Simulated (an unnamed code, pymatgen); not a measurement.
## Powder pattern of Y3VC

```
sample
1.0
    4.8650654200     0.0000000000     0.0000000000
    0.0000000000     4.8650654200     0.0000000000
    0.0000000000     0.0000000000     4.8650654200
Y V C
3 1 1
Direct
0.00000000 0.50000000 0.50000000
0.50000000 0.00000000 0.50000000
0.50000000 0.50000000 0.00000000
0.00000000 0.00000000 0.00000000
0.50000000 0.50000000 0.50000000
```

A made-up structure: cell and coordinates come from a PBEsol relaxation of a made-up starting structure.

Q: Which lines appear with neutrons of λ = 2.0775 Å between 5° and 150°, and how strong are they (lines of intensity 2 or more; no thermal factor)?

| 2θ (°) | d (Å) | I | hkl |
| --- | --- | --- | --- |
| 24.656 | 4.8651 | 38.1 | 100 |
| 43.408 | 2.8088 | 21.5 | 111 |
| 50.558 | 2.4325 | 41.1 | 200 |
| 57.035 | 2.1757 | 33.9 | 210 |
| 74.300 | 1.7201 | 46.6 | 220 |
| 79.664 | 1.6217 | 26.9 | 221, 300 |
| 90.167 | 1.4669 | 23.1 | 311 |
| 95.399 | 1.4044 | 24.5 | 222 |
| 100.677 | 1.3493 | 17.9 | 320 |
| 117.309 | 1.2163 | 17.9 | 400 |
| 123.365 | 1.1800 | 37.0 | 322, 410 |
| 137.081 | 1.1161 | 25.8 | 331 |
| 145.436 | 1.0879 | 100.0 | 420 |

The strongest lines are 420 at 145.44°, 220 at 74.30° and 200 at 50.56°. These are simulated lines (pymatgen; kinematic powder neutron diffraction, constant wavelength, bound coherent scattering lengths of natural elements, Lorentz factor 1/(sin² θ cos θ), nuclear scattering alone).

Intensity goes as |F|² × multiplicity × Lorentz factor, with F = Σ b exp(−B s²) × Σ exp 2πi(hx + ky + lz) over the elements, s = sin θ/λ (b in fm):

| hkl | s (Å⁻¹) | Y: b·T × phase sum | V: b·T × phase sum | C: b·T × phase sum | abs F | m | L | I |
| --- | --- | --- | --- | --- | --- | --- | --- | --- |
| 420 | 0.460 | 7.75 × (3.00) | -0.38 × (1.00) | 6.65 × (1.00) | 29.5 | 24 | 3.7 | 100.0 |
| 320 | 0.371 | 7.75 × (-1.00) | -0.38 × (1.00) | 6.65 × (-1.00) | 14.8 | 24 | 2.6 | 18.0 |
| 400 | 0.411 | 7.75 × (3.00) | -0.38 × (1.00) | 6.65 × (1.00) | 29.5 | 6 | 2.6 | 17.8 |

For 420, |F| is 97 % of what all atoms in phase would give; for 320 it is 49 %.

What the underlying runs cost (Y3VC), all on 4 threads of AMD EPYC 7B13 (Zen 3), shared host:

| program | run | level | atoms | k-mesh | cutoff | wall time |
| --- | --- | --- | --- | --- | --- | --- |
| pymatgen | neutron powder pattern | – | – | – | – | 1.6 s |
| unnamed code | cell relaxation | PBEsol, spin-polarised | 5 | 6×6×6 | 420 eV | 9.8 s |

[Logs are printed without paths, hosts, clocks, repeated set-up lines and the standing remarks that a program may print on its own settings, such as how far it seeks lower states.]

[A formula made up here can match a known compound.]
